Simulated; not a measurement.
# Stack of Ta2N(OH)2 MXene under Zr2NS2 MXene, unshifted in a perpendicular field, part 2 of 3

Wanted: the out-of-plane response of the stack of Ta2N(OH)2 MXene under Zr2NS2 MXene, unshifted. A positive field points along +c.

Plane-wave DFT, PBE-D4, built-in PAW (the session's first sound run).

So far. Step 2 (Relaxation): The lattice constant a goes from 3.186 to 3.352 Å.

**3. Single point, field 0, start network**

A sawtooth potential applies the field, turning back in the middle of the vacuum. With the dipole correction the typed value is the field outside the slab. The induced dipole is small, so the SCF threshold is tight.

The cell differs from the one that the last finished run ended in (c 62.580 → 31.726 Å).

input.yaml

```yaml
crystal:
  lattice:
    - [3.3522518842, 0.0, 0.0]
    - [-1.6761259421, 2.9031352916, 0.0]
    - [0.0, 0.0, 31.7260803549]
  atoms:
    - { symbol: H, position: [0.3333333333, 0.6666666667, 0.283678283] }
    - { symbol: O, position: [0.3333333333, 0.6666666667, 0.314476057] }
    - { symbol: Ta, position: [0.6666666667, 0.3333333333, 0.3541650577] }
    - { symbol: "N", position: [0.0, 0.0, 0.3848347795] }
    - { symbol: Ta, position: [0.3333333333, 0.6666666667, 0.4173611523] }
    - { symbol: O, position: [0.6666666667, 0.3333333333, 0.4533001949] }
    - { symbol: H, position: [0.6666666667, 0.3333333333, 0.484683728] }
    - { symbol: S, position: [0.3333333333, 0.6666666667, 0.5331597796] }
    - { symbol: Zr, position: [0.6666666667, 0.3333333333, 0.5854736452] }
    - { symbol: "N", position: [0.0, 0.0, 0.6250193621] }
    - { symbol: Zr, position: [0.3333333333, 0.6666666667, 0.66576278] }
    - { symbol: S, position: [0.6666666667, 0.3333333333, 0.716321717] }
kpoints:
  mp_grid: { grid: [18, 18, 1] }
  band_path:
    path: [[0, 0, 0], [0.5, 0, 0], [0.33333333, 0.33333333, 0], [0, 0, 0]]
    npoints: 16
hamiltonian:
  xc: pbe
  dispersion: d4
scf:
  occupations: { method: fermi_dirac, width: 0.05 }
  convergence: { dr2_threshold: 1.0e-10 }
efield:
  axis: 3
  dipole_correction: true
  ramp_position: 0.97
  ramp_width: 0.06
  amplitude: 0
output:
  dos: { projected: true, e_range: [-6, 5] }
  bader: true
  write_potential: true
  write_density: true
  volumetric_format: npy
  elf: true
```

Run with:

```sh
> dft run input.yaml --threads 4 --pin off --max-ram 12288MiB --backend cpu --events-out ev --progress --plain --runs-dir out
```

Numbers of over 12 decimals in the logs are rounded to 6 here.

Log:

```text
[...]
Crystal: 12 atoms, lattice volume = 308.760 Å³
Basis set: ecut = 420 eV, 6107 PW (Γ)
Bands: 55, of which v1, the nominal top of the filled ones, is band 43 counted from 1 (42 counted from 0)
Symmetry: 6 space group operations
[...]
k-points: 37 of 324 (time reversal used)
[...]
SCF iter   1: F=—  HF=-31983.475168 eV  |F-HF|=—  |Δ(HF+E_count)|=         —  Δρ=4.03e-3  dr2=3.64e-1  ethr=1.77e-3  p=-0.223 e·Å  D=-1.31e-1 V/Å  ΔV_dip=4.15 eV  dr2_dipole=3.81e-2  V_vac-E_F(+/−)=6.11/1.96 eV  ⟨swp⟩=8.3  Hψ=9752  notcnv=0  defer=48
efield: sawtooth ramp at fractional position 0.9700 (set: `efield.ramp_position`, or a place that a band, a saddle search or an elastic batch's reference lends), width 0.0600; the density the first Hamiltonian is built on has a dipole p = -0.223 e·Å; the dipole correction subtracts the counter field D = -1.31e-1 V/Å, which shifts the + side's vacuum level by +4.15 eV against the − side's; the planar-averaged density in the ramp window peaks in size at 2.1e-5 e/Å³
[...]
SCF iter   2: F=—  HF=-31983.469252 eV  |F-HF|=—  |Δ(HF+E_count)|=   5.92e-3  Δρ=2.42e-3  dr2=2.30e-2  ethr=4.23e-4  p=-0.204 e·Å  D=-1.20e-1 V/Å  ΔV_dip=3.79 eV  dr2_dipole=7.18e-4  V_vac-E_F(+/−)=5.89/2.10 eV  ⟨swp⟩=2.6  Hψ=3095  notcnv=0  defer=125
[...]
SCF iter  12: F=-31983.465638 eV  HF=-31983.465638 eV  |F-HF|=2.91e-11  |Δ(HF+E_count)|=  1.35e-10  Δρ=1.07e-7  dr2=5.50e-11  ethr=1.00e-12  p=-0.198 e·Å  D=-1.16e-1 V/Å  ΔV_dip=3.69 eV  dr2_dipole=1.74e-12  V_vac-E_F(+/−)=5.93/2.24 eV  ⟨swp⟩=16.5  Hψ=7741  notcnv=0
SCF 1 converged in 12 iterations: F = -31983.465638 eV  dr2 = 5.50e-11
[...]
NSCF: frozen V_eff on 49 k-points
efield: sawtooth ramp at fractional position 0.9700 (kept from the solve that this one continues, or follows in the run), width 0.0600; the density the first Hamiltonian is built on has a dipole p = -0.198 e·Å; the dipole correction subtracts the counter field D = -1.16e-1 V/Å, which shifts the + side's vacuum level by +3.69 eV against the − side's; the planar-averaged density in the ramp window peaks in size at 3.6e-6 e/Å³
[...]
SCF converged after 12 iterations
Free energy (F): -31983.465638 eV
[...]
Internal energy: -31983.433013 eV  (E = F + TS)
E sigma→0 (E₀):  -31983.449325 eV
Entropy (-TS):   -0.032625 eV (-2.719 meV/atom)
Fermi energy:    4.404517 eV
Dipole field:    D = -0.116174 V/Å  (p = -0.198229 e·Å, saw-weighted, corrected)
Work function:   Φ+ = 5.9290 eV   Φ− = 2.2432 eV
Levels:          The Fermi level and band energies are counted from a zero that moves with the ramp; work functions are not
[...]
--- Band table (eV; the first three rows and the last of 37) ---
  k-point 0: bands = [... 39 lower, 2.7186, 3.6715, 3.8092, 3.8092, 4.2840, 4.6779, 4.9084, 4.9084, ... 8 higher]
  k-point 1: bands = [... 39 lower, 2.7626, 3.5210, 3.6747, 3.7581, 4.3879, 4.7075, 4.8852, 5.0581, ... 8 higher]
  k-point 2: bands = [... 39 lower, 2.6759, 3.0651, 3.4342, 3.9696, 4.4782, 4.6409, 4.9252, 5.3501, ... 8 higher]
  k-point 36: bands = [... 39 lower, 1.8466, 2.9770, 3.1517, 3.5250, 5.6338, 5.8192, 6.0354, 6.4568, ... 8 higher]
--- Bader charges: 12 sites ---
  site symbol  charge [e]  shift [e]
     0      H      0.4977     0.0017
     1      O     -1.3276     0.0030
     2     Ta      1.7121     0.0012
     3      N     -1.7207     0.0004
     4     Ta      1.7904     0.0013
     5      O     -1.3123     0.0028
     6      H      0.6001     0.0020
     7      S     -1.1376     0.0007
     8     Zr      1.8545     0.0012
     9      N     -1.8692     0.0009
    10     Zr      1.8957     0.0012
    11      S     -0.9832     0.0007
  estimated error of the sums over rays = 6.4e-4 e
```

Wall time 66 s (4 threads of Intel Xeon Platinum 8375C at 2.90GHz (Ice Lake), shared host); peak memory 1.2 GiB; 4.4 min of CPU time.

Reading the cycles: dr2 is the Hartree energy of the density residual (eV), the measure of convergence; HF is the Harris–Foulkes estimate of the energy, which meets the free energy F at convergence.

Numbers from this step:

- energy at zero smearing: -31983.4493 eV
- work function, upper face: 5.929 eV
- work function, lower face: 2.243 eV
- dipole along the normal: -0.1982 e·Å
- step between the vacuum levels: 3.686 eV

Running mean over a fixed 2.8 Å (it still follows the layers) of the planar mean; the ramp of the sawtooth is left out. Electron's electrostatic potential energy less the Fermi level against z:

z (Å), electron's electrostatic potential energy less the Fermi level (eV) and a bar from the least value:
```
      3.5        2.2 #########################
      4.0        2.2 #########################
      4.5        2.2 #########################
      5.0        2.2 #########################
      5.5        2.2 #########################
      6.0        2.1 ########################
      6.5        2.1 ########################
      7.0        1.9 ########################
      7.5        1.5 #######################
      8.0        0.9 #######################
      8.5       -0.2 #####################
      9.0       -1.8 ###################
      9.5       -4.0 ###############
     10.0       -7.2 ###########
     10.5       -9.7 #######
     11.0      -11.8 ####
     11.5      -13.1 ##
     12.0      -14.6 
     12.5      -14.7 
     13.0      -13.3 ##
     13.5      -11.6 ####
     14.0       -9.3 ########
     14.5       -6.6 ############
     15.0       -3.7 ################
     15.5       -2.7 #################
     16.0       -2.6 ##################
     16.5       -3.3 #################
     17.0       -5.4 #############
     17.5       -8.5 #########
     18.0       -9.9 #######
     18.5      -10.2 ######
     19.0      -10.5 ######
     19.5      -11.2 #####
     20.0      -11.4 #####
     20.5      -10.6 ######
     21.0      -10.1 #######
     21.5       -9.7 #######
     22.0       -8.8 ########
     22.5       -5.7 #############
     23.0       -2.1 ##################
     23.5        0.3 ######################
     24.0        2.4 #########################
     24.5        4.5 ############################
     25.0        5.6 ##############################
     25.5        5.9 ##############################
     26.0        5.9 ##############################
     26.5        5.9 ##############################
     27.0        5.9 ##############################
     27.5        5.9 ##############################
     28.0        5.9 ##############################
```

The density of states has structure finer than the step of the table below, so its rows give means over 0.25 eV, whole bins alone (the curve runs from -6 to 1.99 eV). Peaks (eV: height): -5.640: 22.7, -4.950: 14.9, -4.590: 30.0, -4.320: 25.6, -3.880: 13.8, -2.440: 8.62, 1.970: 11.6.

Density of states against energy, zero at the Fermi level; means over each step:

energy (eV), density of states (states/eV a cell) and a bar from the least value:
```
    -5.75       10.4 ##############################
    -5.50        5.5 #############
    -5.25        1.8 
    -5.00        5.9 ##############
    -4.75        2.3 ##
    -4.50        7.9 #####################
    -4.25        5.1 ############
    -4.00        3.5 ######
    -3.75        4.2 ########
    -3.50        4.6 ##########
    -3.25        4.5 #########
    -3.00        4.3 #########
    -2.75        4.4 #########
    -2.50        6.9 ##################
    -2.25        5.8 ##############
    -2.00        3.9 #######
    -1.75        4.2 ########
    -1.50        3.9 #######
    -1.25        3.2 #####
    -1.00        2.8 ###
    -0.75        2.0 
    -0.50        2.5 ##
    -0.25        3.2 #####
     0.00        4.3 #########
     0.25        4.7 ##########
     0.50        3.7 #######
     0.75        2.6 ###
     1.00        2.7 ###
     1.25        3.0 ####
     1.50        5.4 ############
     1.75        6.6 #################
```

Projected DOS per atom over height of the atomic layer and energy from the Fermi level. Layers: H O Ta N Ta O H S Zr N Zr S from below.

Ten even steps from '_' (0.00 states/eV) to '@' (2.63 states/eV), each cell a mean:
```
____##__##______--..--__
____==__--______--__::__
____..__..______::__..__
____..__________::__..__
____++..==______..__..__
____--__==______..__..__
____::__..______..__..__
____..__..______..____..
____::__::______..__..::
____::__::__________..++
____..__..____::..__..++
____::__..____++..__..++
____--__::____++..__::**
____..__..____==..__..==
____..__..____**......::
______________==....::==
______________::......==
______________==::##::__
______________::--@@::__
______________----##::..
__..__--__::____..==..__
__==..%%..##__....::..__
```
Columns: height of the atomic layer (Å) from 9 to 22.7 (not evenly spaced); rows upwards: energy from the Fermi level (eV) from -5.96 to 1.96.

The electronic bands at the labelled points (eV, zero at the Fermi level):

```
  point  band 40  band 41  band 42  band 43  band 44  band 45  band 46  band 47
      Γ    -1.69    -0.73    -0.60    -0.60    -0.12     0.27     0.50     0.50
halfway    -1.99    -1.32    -1.04    -0.70    -0.16     0.58     1.29     1.55
      M    -2.20    -1.44    -1.33     0.27     0.43     1.30     1.47     1.93
halfway    -2.64    -2.10    -0.32    -0.31    -0.18     1.91     2.06     2.28
      K    -2.56    -1.43    -1.25    -0.88     1.23     1.41     1.63     2.05
halfway    -2.32    -1.70    -1.62     0.06     0.43     0.58     0.82     1.41
      Γ    -1.69    -0.73    -0.60    -0.60    -0.12     0.27     0.50     0.50
```

ELF in the ca plane at fractional y = 0.333, with atoms of Ta and O and H and Zr and S within 0.2 Å of it. It is the smooth field of the valence electrons, not physical close to the nuclei.

Ten even steps from '0' (0.03) to '9' (0.95), each cell a mean:
```
00001112442232015763102454235531221013788887
00000026666322148877720121277773121136865898
00000147326422157469960000374275112247720599
00000137546422158678940110376584112247742799
00000114664232127875311342257752121125888898
00012321222331112441014666322212321112578765
00123541013431221000036787631125531221133210
00124551124431221000037888741136631331011100
00013431012431111210015777521113531111356542
```
Columns run along c (16.0 Å, from fractional 0.26 to 0.76 of the cell), rows up along a (3.4 Å). Atoms in or near the plane, at fractional coordinates: Ta at (0.35, 0.67), O at (0.45, 0.67), H at (0.48, 0.67), Zr at (0.59, 0.67), S at (0.72, 0.67).

Electrostatic potential energy in the ca plane at fractional y = 0.333, with atoms of Ta and O and H and Zr and S within 0.2 Å of it. With pseudopotentials it is smooth inside the atoms' cores, unlike the true potential.

Values in eV, 5 rows by 16 columns, each cell a mean:
```
-27   0  -1  -8   3   6  -4 -34  -6   2   1 -17  -1   9   9   9
-47  -2  -8 -41 -21   6 -15 -54 -17   4  -1 -29 -13   9   9   9
-28   0  -1 -10   2   6  -5 -35  -6   2   1 -19  -2   9   9   9
  0  -3  -7   4   7   3   2   0   3  -3  -5   4   8   9   9   9
  0  -3  -7   4   7   3   2   0   3  -3  -5   5   8   9   9   9
```
Columns run along c (16.0 Å, from fractional 0.35 to 0.86 of the cell; values clipped at the 3rd and 97th percentile), rows up along a (3.4 Å). Atoms in or near the plane, at fractional coordinates: Ta at (0.35, 0.67), O at (0.45, 0.67), H at (0.48, 0.67), Zr at (0.59, 0.67), S at (0.72, 0.67).

Valence density in the ca plane at fractional y = 0.333, with atoms of Ta and O and H and Zr and S within 0.2 Å of it. It is the smooth field of the valence electrons, not physical close to the nuclei.

Ten steps, logarithmic in the rise over the least value, from '0' (0.0 e/Å³) to '9' (6.6 e/Å³), each cell a mean:
```
00001234665433334543212233356653332233455432
00001247887533347876421222478875322234565653
00001258888633358997631122588886322234654553
00001258998633358987531122578885322234555653
00001236786433345764322223467764322234555542
00012233454444333332112333334443333333444321
00112333234444543211113444332233444443332210
00113333234444543210113444332234444443222110
00012333334444433221112344333333433443333221
```
Columns run along c (16.0 Å, from fractional 0.26 to 0.76 of the cell), rows up along a (3.4 Å). Atoms in or near the plane, at fractional coordinates: Ta at (0.35, 0.67), O at (0.45, 0.67), H at (0.48, 0.67), Zr at (0.59, 0.67), S at (0.72, 0.67).

The work function of the upper face is 5.93 eV.

**4. Atoms held, field 0.05 V/Å**

Changes to input.yaml since step 3:

```diff
@@ -34,6 +34,4 @@
   ramp_width: 0.06
-  amplitude: 0
+  amplitude: 0.05
 output:
-  dos: { projected: true, e_range: [-6, 5] }
-  bader: true
   write_potential: true
@@ -41,2 +39 @@
   volumetric_format: npy
-  elf: true
```

Log:

```text
[...]
Crystal: 12 atoms, lattice volume = 308.760 Å³
Basis set: ecut = 420 eV, 6107 PW (Γ)
Bands: 55, of which v1, the nominal top of the filled ones, is band 43 counted from 1 (42 counted from 0)
Symmetry: 6 space group operations
[...]
k-points: 37 of 324 (time reversal used)
[...]
k-point 0: bands = [... 39 lower, 2.6992, 3.6471, 3.7914, 3.7914, 4.2631, 4.6430, 4.8887, 4.8887, ... 8 higher]
  k-point 1: bands = [... 39 lower, 2.7436, 3.5036, 3.6569, 3.7335, 4.3658, 4.6752, 4.8657, 5.0384, ... 8 higher]
  k-point 2: bands = [... 39 lower, 2.6561, 3.0493, 3.4169, 3.9448, 4.4526, 4.6193, 4.9017, 5.3305, ... 8 higher]
  k-point 36: bands = [... 39 lower, 1.8340, 2.9562, 3.1303, 3.5040, 5.6135, 5.8005, 6.0158, 6.4361, ... 8 higher]
[key lines of the parts left out:]
SCF converged after 31 iterations
Free energy (F): -31983.456884 eV
Fermi energy:    4.383244 eV
Dipole field:    D = -0.089011 V/Å  (p = -0.151880 e·Å, saw-weighted, corrected)
```

Elapsed: 62 s, on 4 threads; peak memory 1.2 GiB.

The dipole is -0.152 e·Å, 0.0463 e·Å from its value without field.

**5. Single point, field -0.05 V/Å**

Changes to input.yaml since step 4:

```diff
@@ -34,3 +34,3 @@
   ramp_width: 0.06
-  amplitude: 0.05
+  amplitude: -0.05
 output:
```

Log:

```text
[...]
Crystal: 12 atoms, lattice volume = 308.760 Å³
Basis set: ecut = 420 eV, 6107 PW (Γ)
Bands: 55, of which v1, the nominal top of the filled ones, is band 43 counted from 1 (42 counted from 0)
Symmetry: 6 space group operations
[...]
k-points: 37 of 324 (time reversal used)
[...]
k-point 0: bands = [... 39 lower, 2.7368, 3.6949, 3.8258, 3.8258, 4.3038, 4.7117, 4.9269, 4.9269, ... 8 higher]
  k-point 1: bands = [... 39 lower, 2.7804, 3.5372, 3.6912, 3.7818, 4.4089, 4.7388, 4.9035, 5.0765, ... 8 higher]
  k-point 2: bands = [... 39 lower, 2.6945, 3.0796, 3.4504, 3.9935, 4.5025, 4.6614, 4.9477, 5.3684, ... 8 higher]
  k-point 36: bands = [... 39 lower, 1.8581, 2.9968, 3.1720, 3.5447, 5.6529, 5.8366, 6.0537, 6.4765, ... 8 higher]
[key lines of the parts left out:]
SCF converged after 32 iterations
Free energy (F): -31983.476702 eV
Fermi energy:    4.424583 eV
Dipole field:    D = -0.143167 V/Å  (p = -0.244287 e·Å, saw-weighted, corrected)
```

Run time: 59 s. Hardware: 4 threads; peak memory 1.2 GiB.

The dipole is -0.244 e·Å, -0.0461 e·Å from its value without field.

**6. Atoms held, field 0.1 V/Å**

Changes to input.yaml since step 5:

```diff
@@ -32,5 +32,5 @@
   dipole_correction: true
-  ramp_position: 0.97
-  ramp_width: 0.06
-  amplitude: -0.05
+  ramp_position: 0.9606
+  ramp_width: 0.1021
+  amplitude: 0.1
 output:
```

Log:

```text
[...]
Crystal: 12 atoms, lattice volume = 308.760 Å³
Basis set: ecut = 420 eV, 6107 PW (Γ)
Bands: 55, of which v1, the nominal top of the filled ones, is band 43 counted from 1 (42 counted from 0)
Symmetry: 6 space group operations
[...]
k-points: 37 of 324 (time reversal used)
[...]
k-point 0: bands = [... 39 lower, 2.6190, 3.5622, 3.7128, 3.7128, 4.1813, 4.5475, 4.8082, 4.8082, ... 8 higher]
  k-point 1: bands = [... 39 lower, 2.6637, 3.4253, 3.5784, 3.6484, 4.2828, 4.5825, 4.7854, 4.9580, ... 8 higher]
  k-point 2: bands = [... 39 lower, 2.5754, 2.9728, 3.3387, 3.8594, 4.3663, 4.5371, 4.8175, 5.2501, ... 8 higher]
  k-point 36: bands = [... 39 lower, 1.7604, 2.8745, 3.0482, 3.4223, 5.5324, 5.7210, 5.9355, 6.3546, ... 8 higher]
[key lines of the parts left out:]
SCF converged after 35 iterations
Free energy (F): -31983.450446 eV
Fermi energy:    4.301162 eV
Dipole field:    D = -0.061724 V/Å  (p = -0.105321 e·Å, saw-weighted, corrected)
```

Wall time 63 s (4 threads); peak memory 1.2 GiB; 4.1 min of CPU time.

The dipole is -0.105 e·Å, 0.0929 e·Å from its value without field.

**7. Atoms held, field 0.2 V/Å**

Changes to input.yaml since step 6:

```diff
@@ -34,3 +34,3 @@
   ramp_width: 0.1021
-  amplitude: 0.1
+  amplitude: 0.2
 output:
```

Log:

```text
[...]
Crystal: 12 atoms, lattice volume = 308.760 Å³
Basis set: ecut = 420 eV, 6107 PW (Γ)
Bands: 55, of which v1, the nominal top of the filled ones, is band 43 counted from 1 (42 counted from 0)
Symmetry: 6 space group operations
[...]
k-points: 37 of 324 (time reversal used)
[...]
k-point 0: bands = [... 39 lower, 2.5574, 3.4922, 3.6545, 3.6545, 4.1168, 4.4551, 4.7460, 4.7460, ... 8 higher]
  k-point 1: bands = [... 39 lower, 2.6028, 3.3677, 3.5202, 3.5779, 4.2156, 4.4959, 4.7237, 4.8960, ... 8 higher]
  k-point 2: bands = [... 39 lower, 2.5129, 2.9185, 3.2812, 3.7884, 4.2926, 4.4719, 4.7481, 5.1881, ... 8 higher]
  k-point 36: bands = [... 39 lower, 1.7123, 2.8103, 2.9829, 3.3578, 5.4692, 5.6609, 5.8736, 6.2906, ... 8 higher]
[key lines of the parts left out:]
SCF converged after 38 iterations
Free energy (F): -31983.444612 eV
Fermi energy:    4.235905 eV
Dipole field:    D = -0.006521 V/Å  (p = -0.011126 e·Å, saw-weighted, corrected)
```

Elapsed: 75 s, on 4 threads; peak memory 1.2 GiB; 4.9 min of CPU time.

The dipole is -0.0111 e·Å, 0.187 e·Å from its value without field.

**8. Single point, field 0.3 V/Å**

Changes to input.yaml since step 7:

```diff
@@ -32,6 +32,8 @@
   dipole_correction: true
-  ramp_position: 0.9606
-  ramp_width: 0.1021
-  amplitude: 0.2
+  ramp_position: 0.9583
+  ramp_width: 0.1067
+  amplitude: 0.3
 output:
+  dos: { projected: true, e_range: [-6, 5] }
+  bader: true
   write_potential: true
@@ -39 +41,2 @@
   volumetric_format: npy
+  elf: true
```

Log:

```text
[...]
Crystal: 12 atoms, lattice volume = 308.760 Å³
Basis set: ecut = 420 eV, 6107 PW (Γ)
Bands: 55, of which v1, the nominal top of the filled ones, is band 43 counted from 1 (42 counted from 0)
Symmetry: 6 space group operations
[...]
k-points: 37 of 324 (time reversal used)
[...]
0      H      0.4811     0.0018
     1      O     -1.3307     0.0030
     2     Ta      1.7165     0.0012
     3      N     -1.7209     0.0004
     4     Ta      1.7895     0.0013
     5      O     -1.3122     0.0028
     6      H      0.6001     0.0020
     7      S     -1.1374     0.0007
     8     Zr      1.8548     0.0012
     9      N     -1.8683     0.0009
    10     Zr      1.8970     0.0012
    11      S     -0.9695     0.0007
  estimated error of the sums over rays = 6.7e-4 e
[key lines of the parts left out:]
SCF converged after 50 iterations
Free energy (F): -31983.448266 eV
Fermi energy:    4.165396 eV
Dipole field:    D = 0.049547 V/Å  (p = 0.084543 e·Å, saw-weighted, corrected)
```

Run time: 2.6 min. Hardware: 4 threads; peak memory 1.2 GiB.

The dipole is 0.0845 e·Å, 0.283 e·Å from its value without field.

(Part 2 of 3 ends here.)

[Logs are printed without paths, hosts, clocks, repeated set-up lines and the standing remarks that a program may print on its own settings, such as how far it seeks lower states.]

[Hosts, paths, dates, database ids (printed as entryN), source tags and the programs' standing remarks are cut or masked in the printed files.]

[Maps of the electrostatic potential energy from the program leave out the sawtooth potential of an applied field or a dipole correction, so their vacuum need not be flat; planar profiles and work functions include it.]

[The density of states shown here was stored with 400 of the rows of the run's finer table, so its peaks can read low, often by over a quarter, or be missed, and its means over a window can be off by a tenth or more.]
